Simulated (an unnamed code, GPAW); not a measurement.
# A 4-layer slab of Rh(110): work function by functional and basis

Wanted: work functions and dipole of a 4-layer slab of Rh(110), with the cost of each level.

Main program and level: GPAW 26.7.0 and the unnamed code; GPAW, PAW setups; slab in vacuum, in the first sound run; inputs show where later runs differ.

**1. Starting point**

The cell holds 4 atoms: 4 Rh. Cell: a = 3.800 Å, b = 2.687 Å, c = 18.031 Å, α = 90.0°, β = 90.0°, γ = 90.0°. Vacuum lies along c.

As a file:

```cif
data_structure
_symmetry_space_group_name_H-M 'P 1'
_symmetry_Int_Tables_number 1
_cell_length_a 3.8000
_cell_length_b 2.6870
_cell_length_c 18.0305
_cell_angle_alpha 90.000
_cell_angle_beta 90.000
_cell_angle_gamma 90.000
_cell_volume 184.10
loop_
_atom_site_label
_atom_site_type_symbol
_atom_site_fract_x
_atom_site_fract_y
_atom_site_fract_z
_atom_site_occupancy
Rh1 Rh 0.50000 0.50000 0.38823 1
Rh2 Rh 0.00000 0.00000 0.46274 1
Rh3 Rh 0.50000 0.50000 0.53726 1
Rh4 Rh 0.00000 0.00000 0.61177 1
```

**2. Relaxation**

The atoms are relaxed first, since the surface dipole, and with it the work function, follows the positions of the outer layers. The lowest 2 atoms are held at bulk positions and keep their forces.

Input file run.py:

```python
import json
import numpy as np
from ase import Atoms
from ase.constraints import FixAtoms
from ase.optimize import BFGS
from gpaw import GPAW, PW

slab = Atoms(
    ['Rh', 'Rh', 'Rh', 'Rh'],
    positions=[
        [1.90000, 1.34350, 7.00000],
        [0.00000, 0.00000, 8.34350],
        [1.90000, 1.34350, 9.68701],
        [0.00000, 0.00000, 11.03051]],
    cell=[[3.8, 0.0, 0.0], [0.0, 2.68701, 0.0], [0.0, 0.0, 18.03051]],
    pbc=[True, True, False])

slab.calc = GPAW(mode=PW(400), xc='PBE', kpts={'size': (8, 12, 1), 'gamma': True},
                 occupations={'name': 'fermi-dirac', 'width': 0.1}, nbands='160%',
                 convergence={'density': 0.0001}, maxiter=200,
                 poissonsolver={'dipolelayer': 'xy'},
                 symmetry={'tolerance': 1e-3, 'extra_ids': [1, 1, 0, 0]}, txt='slab.txt')
result = {}
slab.set_constraint(FixAtoms([0, 1]))
path = []
opt = BFGS(slab, maxstep=0.2)
opt.attach(lambda: path.append((slab.get_potential_energy(), slab.positions.tolist(), slab.get_forces().tolist())))
result['relaxed'] = bool(opt.run(fmax=0.05, steps=30))
result['path'] = path
energy = slab.get_potential_energy()
fermi = slab.calc.get_fermi_level()
v = slab.calc.get_electrostatic_potential().mean((0, 1)) - fermi
n = slab.calc.get_pseudo_density().mean((0, 1))
L = slab.cell[2, 2]
z = np.arange(len(v)) * L / len(v)
low, high = slab.positions[:, 2].min(), slab.positions[:, 2].max()
below, above = np.interp([low - 4.8, high + 4.8], z, v)
slopes = [np.interp(x, z, np.gradient(v, z)) for x in (low - 4.8, high + 4.8)]
eps = np.array([[slab.calc.get_eigenvalues(k, s) for k in range(len(slab.calc.get_ibz_k_points()))]
                for s in range(slab.calc.get_number_of_spins())]) - fermi
top, bottom = eps[eps < 0].max(), eps[eps > 0].min()
dipole = slab.get_dipole_moment()[2]
print(f'energy {energy:.4f} eV, Fermi level {fermi:.4f} eV, dipole {dipole:.5f} e A')
print(f'potential 4.8 A off the faces, from the Fermi level: lower {below:.4f} eV, upper {above:.4f} eV')
print(f'slope of the potential there: lower {slopes[0]:.5f}, upper {slopes[1]:.5f} eV/A')
print(f'nearest levels on the mesh: {top:.4f} and {bottom:.4f} eV')
print('magnetic moment', round(slab.get_magnetic_moment(), 3))
result.update(energy=energy, fermi=fermi, dipole=dipole, below=below, above=above, slopes=slopes, edges=[top, bottom],
              z=z.tolist(), v=v.tolist(), n=n.tolist(), positions=slab.positions.tolist(),
              forces=slab.get_forces(apply_constraint=False).tolist(), moments=slab.get_magnetic_moments().tolist())
json.dump(result, open('result.json', 'w'))
```

Started as:

```bash
OMP_NUM_THREADS=1 OPENBLAS_NUM_THREADS=1 python run.py
```

Output:

```text
Step          Energy          fmax
BFGS:    0      -26.054914        0.467203
BFGS:    1      -26.059505        0.413472
BFGS:    2      -26.073482        0.040364
energy -25.9236 eV, Fermi level 0.2446 eV, dipole 0.00296 e A
potential 4.8 A off the faces, from the Fermi level: lower 4.7059 eV, upper 4.6429 eV
slope of the potential there: lower -0.00034, upper 0.00015 eV/A
nearest levels on the mesh: -0.0075 and 0.0016 eV
magnetic moment 0.0
```

Run time: 7.7 min. Hardware: 1 thread of Arm Neoverse V1, shared host; peak memory 0.27 GiB.

The steps of the relaxation:

| step | energy less that of the first step (eV) | largest force (eV/Å) |
| --- | --- | --- |
| 1 | 0.0000 | 0.4672 |
| 2 | -0.0046 | 0.4135 |
| 3 | -0.0194 | 0.0404 |

The atoms that moved most (Å):

| atom | dx | dy | dz | length |
| --- | --- | --- | --- | --- |
| Rh4 | 0.000 | 0.000 | -0.055 | 0.055 |
| Rh3 | 0.000 | 0.000 | 0.040 | 0.040 |

The relaxed structure:

```xyz
4
Lattice="3.8000 0.0000 0.0000 0.0000 2.6870 0.0000 0.0000 0.0000 18.0305" Properties=species:S:1:pos:R:3
Rh    1.9000    1.3435    7.0000
Rh    0.0000    0.0000    8.3435
Rh    1.9000    1.3435    9.7275
Rh    0.0000    0.0000   10.9757
```

This step gave:

* dipole along the normal: 0.002958 e·Å
* levels nearest the Fermi level on the mesh: -0.007480, 0.001604 eV from the Fermi level
* upper work function: 4.643 eV
* lower work function: 4.706 eV

The electrostatic potential energy of an electron (without an applied field's), less the Fermi level, planar mean oscillates, so the rows of the table below give means over windows of 0.5 Å about each position, cut where the curve ends. Its maxima inside the range that stand out by 2 % of the span (Å: eV): 7.62: -7.87, 9.02: -7.55, 10.41: -9.71. Its minima: 6.98: -14.4, 8.37: -15.3, 9.77: -15.7, 10.95: -14.9.

The electrostatic potential energy of an electron (without an applied field's), less the Fermi level, planar mean by z; means over each step:

z (Å), electrostatic potential energy of an electron (without an applied field's), less the Fermi level, planar mean (eV) and a bar from the least value:
```
      0.0        4.7 ##############################
      0.5        4.7 ##############################
      1.0        4.7 ##############################
      1.5        4.7 ##############################
      2.0        4.7 ##############################
      2.5        4.7 ##############################
      3.0        4.7 ##############################
      3.5        4.7 ##############################
      4.0        4.7 ##############################
      4.5        4.6 ##############################
      5.0        4.5 ##############################
      5.5        3.9 #############################
      6.0        1.7 #########################
      6.5       -5.6 #############
      7.0      -13.5 
      7.5       -9.4 #######
      8.0      -11.4 ####
      8.5      -13.6 
      9.0       -8.4 #########
      9.5      -13.1 #
     10.0      -13.1 #
     10.5      -10.9 #####
     11.0      -13.7 
     11.5       -5.2 ##############
     12.0        1.8 #########################
     12.5        3.9 #############################
     13.0        4.4 ##############################
     13.5        4.6 ##############################
     14.0        4.6 ##############################
     14.5        4.6 ##############################
     15.0        4.6 ##############################
     15.5        4.6 ##############################
     16.0        4.6 ##############################
     16.5        4.6 ##############################
     17.0        4.6 ##############################
     17.5        4.6 ##############################
```

Table of pseudo valence density, planar mean by z:

| z (Å) | pseudo valence density, planar mean (e/Å³) |
| --- | --- |
| 0.00 | 0 |
| 0.64 | 0 |
| 1.29 | 0 |
| 1.93 | 3.7e-6 |
| 2.36 | 1.0e-5 |
| 3.01 | 5.1e-5 |
| 3.65 | 2.5e-4 |
| 4.29 | 0.00122 |
| 4.94 | 0.00623 |
| 5.58 | 0.0341 |
| 6.22 | 0.224 |
| 6.65 | 0.893 |
| 7.30 | 1.12 |
| 7.94 | 0.884 |
| 8.59 | 1.27 |
| 9.23 | 0.706 |
| 9.87 | 1.53 |
| 10.52 | 0.828 |
| 11.16 | 1.36 |
| 11.59 | 0.363 |
| 12.23 | 0.0537 |
| 12.88 | 0.00933 |
| 13.52 | 0.00180 |
| 14.17 | 3.6e-4 |
| 14.81 | 7.3e-5 |
| 15.45 | 1.5e-5 |
| 15.88 | 5.2e-6 |
| 16.53 | 0 |
| 17.17 | 0 |
| 17.82 | 0 |

The relaxation lowered the energy of the cell by 0.0194 eV (energies extrapolated to zero smearing; the optimiser's log prints free energies). The largest force left on a free atom is 0.040 eV/Å.

**3. Plane waves, PBE**

The work function is the vacuum plateau of the electrostatic potential less the Fermi level; a dipole layer lets the two faces have plateaus of their own.

run.py: that of step 2 with these lines changed.

```diff
@@ -3,4 +3,2 @@
 from ase import Atoms
-from ase.constraints import FixAtoms
-from ase.optimize import BFGS
 from gpaw import GPAW, PW
@@ -12,4 +10,4 @@
         [0.00000, 0.00000, 8.34350],
-        [1.90000, 1.34350, 9.68701],
-        [0.00000, 0.00000, 11.03051]],
+        [1.90000, 1.34350, 9.72749],
+        [-0.00000, 0.00000, 10.97571]],
     cell=[[3.8, 0.0, 0.0], [0.0, 2.68701, 0.0], [0.0, 0.0, 18.03051]],
@@ -19,12 +17,6 @@
                  occupations={'name': 'fermi-dirac', 'width': 0.1}, nbands='160%',
-                 convergence={'density': 0.0001}, maxiter=200,
+                 convergence={'density': 1e-05}, maxiter=200,
                  poissonsolver={'dipolelayer': 'xy'},
-                 symmetry={'tolerance': 1e-3, 'extra_ids': [1, 1, 0, 0]}, txt='slab.txt')
+                 symmetry={'tolerance': 1e-3}, txt='slab.txt')
 result = {}
-slab.set_constraint(FixAtoms([0, 1]))
-path = []
-opt = BFGS(slab, maxstep=0.2)
-opt.attach(lambda: path.append((slab.get_potential_energy(), slab.positions.tolist(), slab.get_forces().tolist())))
-result['relaxed'] = bool(opt.run(fmax=0.05, steps=30))
-result['path'] = path
 energy = slab.get_potential_energy()
```

Output:

```text
energy -25.9236 eV, Fermi level 0.2452 eV, dipole 0.00351 e A
potential 4.8 A off the faces, from the Fermi level: lower 4.7046 eV, upper 4.6424 eV
slope of the potential there: lower -0.00045, upper 0.00023 eV/A
nearest levels on the mesh: -0.0074 and 0.0016 eV
magnetic moment 0.0
```

Wall time 3.7 min (1 thread); peak memory 0.27 GiB.

Numbers from this step:

```yaml
dipole_along_the_normal: 0.003507 e·Å
levels_nearest_the_fermi_level_on_the_mesh: -0.007409, 0.001556 eV from the Fermi level
upper_work_function: 4.642 eV
lower_work_function: 4.705 eV
```

The electrostatic potential energy of an electron (without an applied field's), less the Fermi level, planar mean oscillates, so the rows of the table below give means over windows of 0.5 Å about each position, cut where the curve ends. Its maxima inside the range that stand out by 2 % of the span (Å: eV): 7.62: -7.87, 9.02: -7.55, 10.41: -9.71. Its minima: 6.98: -14.4, 8.37: -15.3, 9.77: -15.7, 10.95: -14.9.

The electrostatic potential energy of an electron (without an applied field's), less the Fermi level, planar mean by z; means over each step:

| z (Å) | electrostatic potential energy of an electron (without an applied field's), less the Fermi level, planar mean (eV) |
| --- | --- |
| 0.0 | 4.69 |
| 0.5 | 4.70 |
| 1.0 | 4.70 |
| 1.5 | 4.70 |
| 2.0 | 4.70 |
| 2.5 | 4.70 |
| 3.0 | 4.70 |
| 3.5 | 4.70 |
| 4.0 | 4.69 |
| 4.5 | 4.64 |
| 5.0 | 4.48 |
| 5.5 | 3.90 |
| 6.0 | 1.72 |
| 6.5 | -5.59 |
| 7.0 | -13.5 |
| 7.5 | -9.41 |
| 8.0 | -11.4 |
| 8.5 | -13.6 |
| 9.0 | -8.44 |
| 9.5 | -13.1 |
| 10.0 | -13.1 |
| 10.5 | -10.9 |
| 11.0 | -13.7 |
| 11.5 | -5.18 |
| 12.0 | 1.84 |
| 12.5 | 3.90 |
| 13.0 | 4.44 |
| 13.5 | 4.58 |
| 14.0 | 4.63 |
| 14.5 | 4.64 |
| 15.0 | 4.64 |
| 15.5 | 4.64 |
| 16.0 | 4.64 |
| 16.5 | 4.64 |
| 17.0 | 4.64 |
| 17.5 | 4.64 |

The pseudo valence density, planar mean oscillates, so the rows of the table below give means over windows of 1.29 Å about each position, cut where the curve ends. Its maxima inside the range that stand out by 2 % of the span (Å: e/Å³): 7.1: 1.59, 8.4: 1.67, 9.7: 1.65, 10.9: 1.65. Its minima: 7.7: 0.625, 9.0: 0.581, 10.3: 0.718.

Pseudo valence density, planar mean against z; means over each step:

| z (Å) | pseudo valence density, planar mean (e/Å³) |
| --- | --- |
| 3.23 | 1.3e-4 |
| 4.52 | 0.00333 |
| 5.80 | 0.119 |
| 7.10 | 1.05 |
| 8.38 | 1.10 |
| 9.68 | 1.12 |
| 10.96 | 1.06 |
| 12.25 | 0.0927 |
| 13.54 | 0.00267 |
| 14.84 | 1.0e-4 |

Force by atom:

| atom | x (eV/Å) | y (eV/Å) | z (eV/Å) | size |
| --- | --- | --- | --- | --- |
| Rh1 | 0.000 | 0.000 | 0.555 | 0.555 |
| Rh2 | 0.000 | 0.000 | -0.549 | 0.549 |
| Rh3 | 0.000 | 0.000 | -0.037 | 0.037 |
| Rh4 | 0.000 | 0.000 | 0.033 | 0.033 |

The potential is flat to 4.5e-4 eV/Å where it is read, so the vacuum is wide enough.

**4. Self-consistent run: xc = "revPBE"**

The same geometry under revPBE, to see how far the functional moves the levels against the vacuum.

run.py: that of step 3 with these lines changed.

```diff
@@ -15,3 +15,3 @@
 
-slab.calc = GPAW(mode=PW(400), xc='PBE', kpts={'size': (8, 12, 1), 'gamma': True},
+slab.calc = GPAW(mode=PW(400), xc='revPBE', kpts={'size': (8, 12, 1), 'gamma': True},
                  occupations={'name': 'fermi-dirac', 'width': 0.1}, nbands='160%',
```

Output:

```text
energy -24.1314 eV, Fermi level 0.3665 eV, dipole 0.00342 e A
potential 4.8 A off the faces, from the Fermi level: lower 4.5506 eV, upper 4.4900 eV
slope of the potential there: lower -0.00054, upper 0.00037 eV/A
nearest levels on the mesh: -0.0090 and 0.0001 eV
magnetic moment 0.0
```

It took 3.8 min on 1 thread; peak memory 0.27 GiB.

This step gave:

```
dipole along the normal                    : 0.003417 e·Å
levels nearest the Fermi level on the mesh : -0.009037, 5.42e-5 eV from the Fermi level
upper work function                        : 4.490 eV
lower work function                        : 4.551 eV
```

The electrostatic potential energy of an electron (without an applied field's), less the Fermi level, planar mean oscillates, so the rows of the table below give means over windows of 0.5 Å about each position, cut where the curve ends. Its maxima inside the range that stand out by 2 % of the span (Å: eV): 7.62: -7.93, 9.02: -7.61, 10.41: -9.77. Its minima: 6.98: -14.5, 8.37: -15.4, 9.77: -15.7, 10.95: -15.0.

Electrostatic potential energy of an electron (without an applied field's), less the Fermi level, planar mean against z; means over each step:

| z (Å) | electrostatic potential energy of an electron (without an applied field's), less the Fermi level, planar mean (eV) |
| --- | --- |
| 0.0 | 4.53 |
| 0.5 | 4.55 |
| 1.0 | 4.55 |
| 1.5 | 4.55 |
| 2.0 | 4.55 |
| 2.5 | 4.55 |
| 3.0 | 4.55 |
| 3.5 | 4.55 |
| 4.0 | 4.53 |
| 4.5 | 4.49 |
| 5.0 | 4.33 |
| 5.5 | 3.76 |
| 6.0 | 1.60 |
| 6.5 | -5.67 |
| 7.0 | -13.5 |
| 7.5 | -9.47 |
| 8.0 | -11.5 |
| 8.5 | -13.7 |
| 9.0 | -8.50 |
| 9.5 | -13.1 |
| 10.0 | -13.2 |
| 10.5 | -11.0 |
| 11.0 | -13.8 |
| 11.5 | -5.25 |
| 12.0 | 1.73 |
| 12.5 | 3.76 |
| 13.0 | 4.28 |
| 13.5 | 4.43 |
| 14.0 | 4.47 |
| 14.5 | 4.48 |
| 15.0 | 4.49 |
| 15.5 | 4.49 |
| 16.0 | 4.49 |
| 16.5 | 4.49 |
| 17.0 | 4.49 |
| 17.5 | 4.49 |

Pseudo valence density, planar mean against z:

| z (Å) | pseudo valence density, planar mean (e/Å³) |
| --- | --- |
| 0.00 | 0 |
| 0.64 | 0 |
| 1.29 | 0 |
| 1.93 | 4.2e-6 |
| 2.36 | 1.1e-5 |
| 3.01 | 5.3e-5 |
| 3.65 | 2.5e-4 |
| 4.29 | 0.00120 |
| 4.94 | 0.00606 |
| 5.58 | 0.0338 |
| 6.22 | 0.223 |
| 6.65 | 0.893 |
| 7.30 | 1.12 |
| 7.94 | 0.884 |
| 8.59 | 1.27 |
| 9.23 | 0.706 |
| 9.87 | 1.53 |
| 10.52 | 0.827 |
| 11.16 | 1.37 |
| 11.59 | 0.363 |
| 12.23 | 0.0533 |
| 12.88 | 0.00910 |
| 13.52 | 0.00175 |
| 14.17 | 3.6e-4 |
| 14.81 | 7.6e-5 |
| 15.45 | 1.6e-5 |
| 15.88 | 5.9e-6 |
| 16.53 | 0 |
| 17.17 | 0 |
| 17.82 | 0 |

Force by atom:

| atom | x (eV/Å) | y (eV/Å) | z (eV/Å) | size |
| --- | --- | --- | --- | --- |
| Rh1 | 0.000 | 0.000 | 0.341 | 0.341 |
| Rh2 | 0.000 | 0.000 | -0.588 | 0.588 |
| Rh3 | 0.000 | 0.000 | -0.011 | 0.011 |
| Rh4 | 0.000 | 0.000 | 0.258 | 0.258 |

The upper face's work function is 4.490 eV, against 4.642 eV in the first plane-wave PBE run at this geometry.

**5. OptPBE vdW: xc = "optPBE-vdW"**

The same geometry under optPBE-vdW, to see how far the functional moves the levels against the vacuum (the van der Waals functionals take revPBE setups).

run.py: that of step 4 with these lines changed.

```diff
@@ -15,3 +15,3 @@
 
-slab.calc = GPAW(mode=PW(400), xc='revPBE', kpts={'size': (8, 12, 1), 'gamma': True},
+slab.calc = GPAW(mode=PW(400), xc='optPBE-vdW', kpts={'size': (8, 12, 1), 'gamma': True},
                  occupations={'name': 'fermi-dirac', 'width': 0.1}, nbands='160%',
```

Output:

```text
energy -82.8851 eV, Fermi level 0.1055 eV, dipole 0.00344 e A
potential 4.8 A off the faces, from the Fermi level: lower 4.9090 eV, upper 4.8479 eV
slope of the potential there: lower -0.00078, upper 0.00060 eV/A
nearest levels on the mesh: -0.0148 and 0.0049 eV
magnetic moment 0.0
```

The job ended after 3.7 min (1 thread; peak memory 0.38 GiB).

Numbers from this step:

| Quantity | Value |
| --- | --- |
| dipole along the normal | 0.003444 e·Å |
| levels nearest the Fermi level on the mesh | -0.01479, 0.004864 eV from the Fermi level |
| upper work function | 4.848 eV |
| lower work function | 4.909 eV |

The upper face's work function is 4.848 eV, against 4.642 eV in the first plane-wave PBE run at this geometry.

**6. Self-consistent run: xc = "RPBE"**

The same geometry under RPBE, to see how far the functional moves the levels against the vacuum.

run.py: that of step 5 with these lines changed.

```diff
@@ -15,3 +15,3 @@
 
-slab.calc = GPAW(mode=PW(400), xc='optPBE-vdW', kpts={'size': (8, 12, 1), 'gamma': True},
+slab.calc = GPAW(mode=PW(400), xc='RPBE', kpts={'size': (8, 12, 1), 'gamma': True},
                  occupations={'name': 'fermi-dirac', 'width': 0.1}, nbands='160%',
```

Output:

```text
energy -23.6828 eV, Fermi level 0.3890 eV, dipole 0.00342 e A
potential 4.8 A off the faces, from the Fermi level: lower 4.5317 eV, upper 4.4711 eV
slope of the potential there: lower -0.00059, upper 0.00041 eV/A
nearest levels on the mesh: -0.0095 and 0.0000 eV
magnetic moment 0.0
```

It took 3.8 min on 1 thread; peak memory 0.27 GiB.

Numbers from this step:

```yaml
dipole_along_the_normal: 0.003420 e·Å
levels_nearest_the_fermi_level_on_the_mesh: -0.009509, 7.00e-6 eV from the Fermi level
upper_work_function: 4.471 eV
lower_work_function: 4.532 eV
```

The upper face's work function is 4.471 eV, against 4.642 eV in the first plane-wave PBE run at this geometry.

**7. Real-space grid: mode = "fd"**

A real-space grid is a second complete basis, so it checks the plane-wave result.

run.py: that of step 6 with these lines changed.

```diff
@@ -3,3 +3,3 @@
 from ase import Atoms
-from gpaw import GPAW, PW
+from gpaw import GPAW
 
@@ -15,3 +15,3 @@
 
-slab.calc = GPAW(mode=PW(400), xc='RPBE', kpts={'size': (8, 12, 1), 'gamma': True},
+slab.calc = GPAW(mode='fd', h=0.18, xc='PBE', kpts={'size': (8, 12, 1), 'gamma': True},
                  occupations={'name': 'fermi-dirac', 'width': 0.1}, nbands='160%',
```

Output:

```text
energy -26.1303 eV, Fermi level -4.6736 eV, dipole 0.00346 e A
potential 4.8 A off the faces, from the Fermi level: lower 4.7041 eV, upper 4.6427 eV
slope of the potential there: lower -0.00049, upper 0.00046 eV/A
nearest levels on the mesh: -0.0076 and 0.0006 eV
magnetic moment 0.0
```

Elapsed: 20 min, on 1 thread; peak memory 1.4 GiB.

This step gave:

```yaml
dipole_along_the_normal: 0.003465 e·Å
levels_nearest_the_fermi_level_on_the_mesh: -0.007590, 6.01e-4 eV from the Fermi level
upper_work_function: 4.643 eV
lower_work_function: 4.704 eV
```

The upper face's work function is 4.643 eV, against 4.642 eV in the first plane-wave PBE run at this geometry.

(Continued in part 2 of 3.)

[Logs are printed without paths, hosts, clocks, repeated set-up lines and the standing remarks that a program may print on its own settings, such as how far it seeks lower states.]

[Hosts, paths, dates, database ids (printed as entryN), source tags and the programs' standing remarks are cut or masked in the printed files.]
